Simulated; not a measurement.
# La8Te3Se5 (Te on 38 % of the Se sites, one arrangement): spectral function in the small cell's zone, part 2 of 4

Aim: the bands of La8Te3Se5 (Te on 38 % of the Se sites, one arrangement) unfolded onto the small cell's zone, to see what the second element does to them.

DFT, PBEsol+U, plane-wave PAW, default files, scalar-relativistic (the session's first sound run).

So far: Set-up; Relaxing the atoms.

The structure was built from a prototype and need not be the compound's stable phase.

## 3. Unfolding onto the small cell

The supercell folds the bands of 8 small cells together. Projecting each state on the small cell's wave vectors undoes that and gives the initial-state part of what angle-resolved photoemission maps, without matrix elements.

input.yaml reads:

```yaml
crystal:
  lattice:
    - [0.0, -6.201, -6.201]
    - [6.201, 6.201, 0.0]
    - [6.201, 0.0, 6.201]
  atoms:
    - { symbol: La, position: [0.4793141806, -0.0009610229, -0.0187637735] }
    - { symbol: La, position: [0.4701592205, 0.4900530735, -0.0099469265] }
    - { symbol: La, position: [0.4793141806, -0.0009610229, 0.4990389771] }
    - { symbol: La, position: [0.4793141806, 0.4812362265, 0.4990389771] }
    - { symbol: La, position: [0.0206858194, 0.0187637735, 0.0009610229] }
    - { symbol: La, position: [0.0206858194, 0.5009610229, 0.0009610229] }
    - { symbol: La, position: [0.0298407795, 0.0099469265, 0.5099469265] }
    - { symbol: La, position: [0.0206858194, 0.5009610229, 0.5187637735] }
    - { symbol: Se, position: [0.25, 0.25, 0.25] }
    - { symbol: Se, position: [0.25, 0.75, 0.25] }
    - { symbol: Se, position: [0.25, 0.25, 0.75] }
    - { symbol: Se, position: [0.25, 0.75, 0.75] }
    - { symbol: Te, position: [0.75, 0.25, 0.25] }
    - { symbol: Te, position: [0.75, 0.75, 0.25] }
    - { symbol: Se, position: [0.75, 0.25, 0.75] }
    - { symbol: Te, position: [0.75, 0.75, 0.75] }
kpoints:
  mp_grid: { grid: [4, 4, 4] }
scf:
  occupations: { method: fermi_dirac, width: 0.02 }
  n_extra_bands: 24
hamiltonian:
  xc: pbesol
  pseudopotentials: { kind: paw }
  hubbard:
    projectors: ortho-atomic
    sites: [{ species: La, l: f, u_eff: 6 }]
output:
  forces: true
  stress: true
  dos:
    projected: true
    de: 0.05
    e_range: [-30, 12]
    method: { smearing: { sigma: 0.1, scheme: gaussian } }
  eigenstates:
    kpoints:
      - [0.0, 0.0, 0.0]
      - [-0.1, 0.1, 0.0]
      - [-0.2, 0.2, 0.0]
      - [-0.3, 0.3, 0.0]
      - [-0.4, 0.4, 0.0]
      - [-0.5, 0.5, 0.0]
      # [... 31 more points ...]
      - [0.0, 0.25, 0.25]
      - [0.0, 0.125, 0.125]
    e_range: [-9.0, 7.0]
    unfold: { supercell_matrix: [[-2, 0, 0], [0, 0, 2], [0, 2, 0]] }
```

Run with:

```
> dft run input.yaml --threads 4 --pin off --max-ram 14336MiB --backend cpu --events-out ev --progress --plain --runs-dir out
```

Numbers of over 12 decimals in the logs are rounded to 6 here.

The log of the run:

```text
[...]
Crystal: 16 atoms, lattice volume = 476.887 Å³
Basis set: ecut = 420 eV, 9377 PW (Γ), exchange–correlation on 120×120×120 points (8 copies of the dense FFT grid, shifted against one another)
Bands: 132, of which v1, the nominal top of the filled ones, is band 108 counted from 1 (107 counted from 0)
Symmetry: 12 space group operations
[...]
k-points: 13 of 64
[...]
SCF iter   1: F=—  HF=-97149.742492 eV  |F-HF|=—  |Δ(HF+E_count)|=         —  Δρ=4.90e-2  dr2=2.35e1  ethr=3.10e-3  ⟨swp⟩=7.7  Hψ=7717  notcnv=0  defer=42
[...]
SCF iter  10: F=-97141.817225 eV  HF=-97141.817225 eV  |F-HF|=6.02e-9  |Δ(HF+E_count)|=   8.44e-8  Δρ=2.42e-6  dr2=3.57e-8  ethr=4.63e-11  ⟨swp⟩=20.4  Hψ=12997  notcnv=0
SCF 1 converged in 10 iterations: F = -97141.817225 eV  dr2 = 3.57e-8
[...]
NSCF: frozen V_eff on 39 k-points
SCF converged after 10 iterations
Free energy (F): -97141.817225 eV
[...]
Internal energy: -97141.810393 eV  (E = F + TS)
E sigma→0 (E₀):  -97141.813809 eV
Entropy (-TS):   -0.006832 eV (-0.427 meV/atom)
Fermi energy:    11.965415 eV
[...]
--- Forces (eV/Å), atoms counted from 1 ---
  atom   1  La     0.00176534    -0.00176534     0.00672728
  atom   2  La     0.00458862    -0.00458862    -0.00458862
  atom   3  La    -0.00672728    -0.00176534    -0.00176534
  atom   4  La     0.00176534     0.00672728    -0.00176534
  atom   5  La    -0.00176534    -0.00672728     0.00176534
  atom   6  La     0.00672728     0.00176534     0.00176534
  atom   7  La    -0.00458862     0.00458862     0.00458862
  atom   8  La    -0.00176534     0.00176534    -0.00672728
  atom   9  Se    -0.00000000     0.00000000    -0.00000000
  atom  10  Se     0.00000000     0.00000000     0.00000000
  atom  11  Se    -0.00000000     0.00000000    -0.00000000
  atom  12  Se    -0.00000000     0.00000000    -0.00000000
  atom  13  Te     0.00000000    -0.00000000     0.00000000
  atom  14  Te     0.00000000     0.00000000     0.00000000
  atom  15  Se     0.00000000     0.00000000     0.00000000
  atom  16  Te     0.00000000     0.00000000     0.00000000
  max |Σ_I F_I| component: 3.47e-18 eV/Å
--- Stress (GPa, compression-positive) ---
        0.392544      -0.037771      -0.037771
       -0.037771       0.392544       0.037771
       -0.037771       0.037771       0.392544
  P = ⅓ Tr σ = 0.3925 GPa (3.925 kbar)
--- Band table (eV; the first three rows and the last of 13) ---
  k-point 0: bands = [... 104 lower, 10.0508, 10.0508, 10.0554, 11.7562, 11.7562, 11.8983, 12.6360, 12.6360, ... 20 higher]
  k-point 1: bands = [... 104 lower, 10.5648, 10.5739, 10.6148, 11.8666, 12.0148, 12.1301, 12.8992, 12.9155, ... 20 higher]
  k-point 2: bands = [... 104 lower, 11.2632, 11.4599, 11.5571, 11.6098, 11.7315, 11.9103, 12.3455, 12.4019, ... 20 higher]
  k-point 12: bands = [... 104 lower, 11.1162, 11.3068, 11.3068, 12.0331, 12.0331, 12.0508, 12.3630, 12.3630, ... 20 higher]
Occupation matrices written to <dir>
```

The job ended after 78 s (4 threads of Arm Neoverse V2, shared host; peak memory 4.2 GiB; 5.1 min of CPU time).

The column dr2 measures how far the density is from self-consistency, as an energy; F and HF (Harris–Foulkes) agree once it is small.

Numbers from this step:

```yaml
smearing_term_ts: 0.006832 eV
pressure: 0.3925 GPa
zero_of_energy: Fermi level
share_of_occupied_states_in_no_projected_shell: 0.003 of the occupied states in the window
dos_at_the_fermi_level: 7.621 states/eV/cell
```

A(k,E), total over k along the path and E. Zero: Fermi level.

Values in eV⁻¹, 12 rows by 16 columns, each cell a mean:
```
0.63 1.47 1.60 1.13 0.80 0.46 1.86 1.37 1.19 0.67 1.20 1.76 1.80 0.53 0.72 1.05
2.43 2.32 0.71 0.13 0.10 0.32 0.85 1.35 1.87 2.37 1.65 1.03 0.33 1.37 0.70 0.10
2.78 0.41 0.06 0.03 0.04 0.55 0.38 1.01 2.30 2.81 1.45 0.08 0.04 0.29 0.71 0.04
0.27 0.86 0.33 0.06 0.47 0.45 0.04 0.06 0.14 0.20 0.11 0.06 0.04 0.06 0.15 0.30
0.73 0.17 0.76 1.04 0.52 0.04 0.03 0.04 0.23 0.63 0.06 0.05 0.07 0.03 0.04 0.75
1.95 1.75 1.73 1.75 1.03 0.12 0.12 0.59 1.92 2.09 1.04 0.23 0.19 0.08 0.14 1.28
0.19 0.44 0.32 0.88 1.72 2.08 1.43 1.10 0.60 0.15 1.23 0.68 0.38 1.57 2.08 1.47
0.30 0.80 0.98 0.39 0.30 0.88 1.26 1.28 0.41 0.29 0.81 1.50 1.61 1.31 0.88 0.29
0.06 0.11 0.12 0.06 0.07 0.06 0.34 0.16 0.07 0.06 0.07 0.74 0.96 0.24 0.08 0.07
0.01 0.01 0.02 0.01 0.01 0.02 0.02 0.02 0.01 0.01 0.01 0.04 0.05 0.02 0.02 0.01
0.01 0.01 0.01 0.01 0.01 0.01 0.01 0.01 0.01 0.01 0.01 0.01 0.01 0.01 0.01 0.01
0.00 0.01 0.01 0.00 0.00 0.01 0.01 0.01 0.00 0.00 0.01 0.01 0.01 0.01 0.00 0.00
```
Columns: k along the path (Å⁻¹) from 0 to 4.55 (not evenly spaced); rows upwards: E (eV) from -8.7 to 2.18.

Peaks of A(k,E) at the labelled points: for each region the eleven nearest the zero at most, each over 6 % of that point's highest, and the highest may be left out; weight and spread sum the levels within three half widths or 0.3 eV, so near peaks share levels. Peaks of the spectral function, the first 40 of 46 rows:

```
point  weight on  E (eV)  A (1/eV)  weight near the peak  rms spread of levels (eV)
    Γ      total   -4.58     0.895                 0.255                      0.071
    Γ      total   -2.96     0.782                 0.188                      0.061
    Γ      total    -2.5     4.481                 2.472                      0.098
    Γ      total    -2.3      6.76                 2.471                      0.098
    Γ      total    -0.2     8.427                 2.797                      0.067
    Γ      total    0.68     7.719                 2.684                      0.115
    Γ      total    0.92     4.072                 2.684                      0.115
    Γ      total       2     0.733                 0.333                      0.149
    X      total   -4.38     0.537                 0.171                      0.084
    X      total   -3.86     3.784                 0.948                      0.005
    X      total   -2.98     4.018                 1.763                      0.096
    X      total   -2.86     3.727                 1.763                      0.096
    X      total    -2.3     0.476                 0.051                       0.07
    X      total   -1.92     3.804                 0.947                      0.002
    X      total    1.78     2.785                  1.05                       0.11
    U      total   -5.04     0.307                  0.06                       0.02
    U      total   -4.38     2.789                 0.925                      0.111
    U      total   -3.82     4.148                 1.898                      0.146
    U      total    -3.6     3.067                 1.622                      0.128
    U      total    -0.5     3.336                 0.842                          0
    U      total     0.1     0.328                 0.068                       0.04
    U      total     0.9     0.496                 0.246                      0.147
    U      total    1.18     0.619                 0.249                      0.151
    U      total    1.88      0.29                 0.059                      0.154
    K      total   -5.04     0.307                  0.06                       0.02
    K      total   -4.38     2.789                 0.925                      0.111
    K      total   -3.82     4.148                 1.898                      0.146
    K      total    -3.6     3.067                 1.622                      0.128
    K      total    -0.5     3.336                 0.842                          0
    K      total     0.1     0.328                 0.068                       0.04
    K      total     0.9     0.496                 0.246                      0.147
    K      total    1.18     0.619                 0.249                      0.151
    K      total    1.88      0.29                 0.059                      0.154
    L      total   -5.64     3.614                 0.959                      0.021
    L      total   -4.38     5.669                  1.82                      0.067
    L      total       2     4.237                 2.699                      0.136
    W      total   -4.58     2.469                 0.724                      0.059
    W      total   -4.22     1.296                 0.326                      0.088
    W      total   -3.76     5.171                 1.938                      0.096
    W      total     0.2     1.728                 1.277                      0.102
```

The DOS has structure finer than the step of the table below, so its rows give means over 1 eV, whole bins alone (the curve runs from -19.9 to 1.93 eV). Peaks (eV: height): total -17.4: 102, -13.6: 33.0, -11.7: 23.6, -4.3: 30.4; La 5d -4.3: 8.33, 0.1: 9.46, 1.1: 12.7, 1.7: 15.6; Se 4p -5.0: 9.35, -4.3: 19.2; Te 5p -5.1: 2.95, -3.5: 10.0; Te 5s -11.7: 17.8.

Table of DOS by E, zero at the Fermi level; means over each step; 7 of 10 lines; values in states/eV/cell:

```
E (eV)  total   La 5d    Se 4p    Te 5p    Te 5s   La 6s    La 6p
   -19      0       0        0        0        0       0        0
   -18   24.7   0.294    0.436    0.195    0.149   0.308        0
   -17   23.3  0.0995    0.228    0.134   0.0316  0.0420        0
   -16      0       0        0        0        0       0        0
   -15      0       0        0        0        0       0        0
   -14   6.41   0.670   9.0e-4  0.00366   0.0342   0.440    0.706
   -13   3.59   0.322   8.3e-4   9.8e-4  0.00438   0.141    0.380
   -12   5.49   0.565  0.00524  0.00275     4.13   0.406    0.284
   -11  0.513  0.0606   2.7e-4   1.7e-4    0.395  0.0191   0.0256
   -10      0       0        0        0        0       0        0
    -9      0       0        0        0        0       0        0
    -8      0       0        0        0        0       0        0
    -7      0       0        0        0        0       0        0
    -6  0.279  0.0671    0.109   0.0491   3.7e-4  0.0510  0.00157
    -5   12.7    2.75     6.26     1.76   0.0574    1.58    0.209
    -4   23.2    5.47     11.7     4.71   0.0368   0.346    0.657
    -3   11.6    2.32     2.91     5.70   0.0102  0.0861    0.260
    -2  0.561   0.374   0.0504    0.115   1.5e-4  8.2e-4  0.00331
    -1   4.34    3.65    0.216    0.237  0.00285  0.0261  0.00588
     0   7.84    6.37    0.383    0.324   0.0182   0.116  0.00827
     1   13.2    10.1    0.609    0.301   0.0807   0.459   0.0175
```

Sums over each group's atoms; a table of it gives point samples, which can step over narrow peaks. DOS of the group against E, zero at the Fermi level; 7 of 18 lines; values in states/eV:

```
E (eV)  La1: La 5d  Te13: Te 5p  Se9: Se 4p  La2: La 5d  Te13: Te 5s  Se15: Se 4p  Se10: Se 4p
   -19           0            0           0           0            0            0            0
   -18       0.343        0.233      0.0790       0.154        0.180       0.0277       0.0265
   -17      3.1e-4       8.5e-4      6.7e-4      6.1e-5       7.8e-5       3.9e-5       4.5e-5
   -16           0            0           0           0            0            0            0
   -15           0            0           0           0            0            0            0
   -14      0.0375       3.1e-4      2.3e-5     0.00488      0.00642       6.6e-5       5.9e-5
   -13      0.0249       8.2e-5      1.9e-5      1.1e-4            0       4.8e-5       5.3e-5
   -12      0.0556       5.4e-4     0.00106      0.0203        0.686       1.3e-4       1.2e-4
   -11           0            0           0           0            0            0            0
   -10           0            0           0           0            0            0            0
    -9           0            0           0           0            0            0            0
    -8           0            0           0           0            0            0            0
    -7           0            0           0           0            0            0            0
    -6     0.00198      0.00181     0.00282      5.3e-4            0       4.7e-4       4.5e-4
    -5        2.85         2.66        6.26        1.04       0.0721         1.14         1.24
    -4        3.53         3.67        4.65       0.847       0.0208         3.55         3.34
    -3        1.45         6.20        1.38       0.759       0.0135        0.730        0.616
    -2       0.202      0.00110      3.3e-4      0.0702       6.7e-5       9.2e-5       5.8e-5
    -1        3.04        0.313       0.175        1.06      0.00219       0.0755       0.0691
     0        4.75        0.317       0.168        1.55       0.0190       0.0876       0.0696
     1        9.79        0.337       0.415        2.92        0.117        0.158        0.141
```

Simulated valence spectra by photon energy, shown to 13 eV, since a deeper line would dwarf them at some energies; the 100 % can be that line's tail at the edge; this run's widths, added to any smearing of the DOS itself: Gaussian 0.1 eV, Lorentzian 0.1 eV plus 0.05 an eV of depth. Table of intensity by binding energy, zero at the Fermi level; values in % of the maximum within 13 eV:

```
binding energy (eV)  21.2 eV  150 eV  1486.7 eV  8047.8 eV
               -1.0    0.711   0.930      0.999       1.18
               -0.5     1.31    1.53       1.56       1.55
                0.0     15.5    16.4       14.1       8.40
                0.5     34.2    29.7       30.2       16.8
                1.0     21.4    16.5       19.2       11.4
                1.5     10.4    7.03       9.73       6.64
                2.0     5.38    5.05       5.79       5.52
                2.5     12.2    17.3       14.2       16.3
                3.0     45.4    57.5       51.6       58.3
                3.5     76.2    79.2       83.8       90.1
                4.0     87.3    85.7       89.7       77.4
                4.5     85.0    88.3       86.2       70.0
                5.0     50.2    52.7       53.1       49.2
                5.5     18.1    18.5       19.8       19.5
                6.0     4.74    5.52       5.84       6.43
                6.5     2.30    3.20       3.39       4.31
                7.0     1.42    2.44       2.60       3.77
                7.5    0.981    2.15       2.29       3.71
                8.0    0.723    2.10       2.22       3.94
                8.5    0.557    2.23       2.31       4.40
                9.0    0.443    2.53       2.54       5.18
                9.5    0.361    3.11       2.98       6.45
               10.0    0.301    4.21       3.80       8.71
               10.5    0.254    6.65       5.54       13.6
               11.0    0.218    14.3       10.8       28.8
               11.5        -    43.1       30.5       86.6
               12.0        -    32.6       23.3       64.2
               12.5        -    21.9       15.8       38.7
```

Maxima picked by a test of local sharpness, so broad peaks and shoulders can be missing; peaks within 0.45 eV of a curve's cut are left out. Valence peaks, by row:

```
photon energy (eV)  binding energy (eV)  height (% of the maximum within 13 eV)  main shell  its share (%)
              21.2                 4.25                                     100       Se 4p          63.12
              21.2                    1                                    21.8       La 5d          85.73
              21.2                  0.5                                   35.27       La 5d           90.3
               150                 17.5                                     152       La 5p          93.32
               150                13.55                                   89.43       Se 4s          89.96
               150                11.65                                   49.88       Te 5s          80.15
               150                  4.3                                     100       Se 4p          70.32
               150                 3.45                                   79.45       Se 4p          37.89
               150                 0.95                                   16.99       La 4f          67.12
               150                 0.45                                    30.9       La 4f          74.83
              1487                 17.5                                   297.1       La 5p          97.45
              1487                13.55                                   56.22       Se 4s          81.17
              1487                11.65                                   35.08       Te 5s          75.67
              1487                 4.25                                     100       Se 4p          62.91
              1487                    1                                   19.53       La 5d          77.39
              1487                  0.5                                   31.17       La 5d          82.61
              8048                 17.5                                   572.5       La 5p          97.62
              8048                13.55                                   131.5       Se 4s          86.72
              8048                11.65                                     100       Te 5s          85.25
              8048                 4.25                                   77.96       Se 4p          55.97
              8048                  3.5                                   90.34       Te 5p          64.88
              8048                    1                                    11.6       La 5d          56.13
              8048                  0.5                                   17.29       La 5d          64.15
```

[end of part 2 of 4]

[Logs are printed without paths, hosts, clocks, repeated set-up lines and the standing remarks that a program may print on its own settings, such as how far it seeks lower states.]

[Hosts, paths, dates, database ids (printed as entryN), source tags and the programs' standing remarks are cut or masked in the printed files.]

[Maps of the electrostatic potential energy from the program leave out the sawtooth potential of an applied field or a dipole correction, so their vacuum need not be flat; work functions include it.]
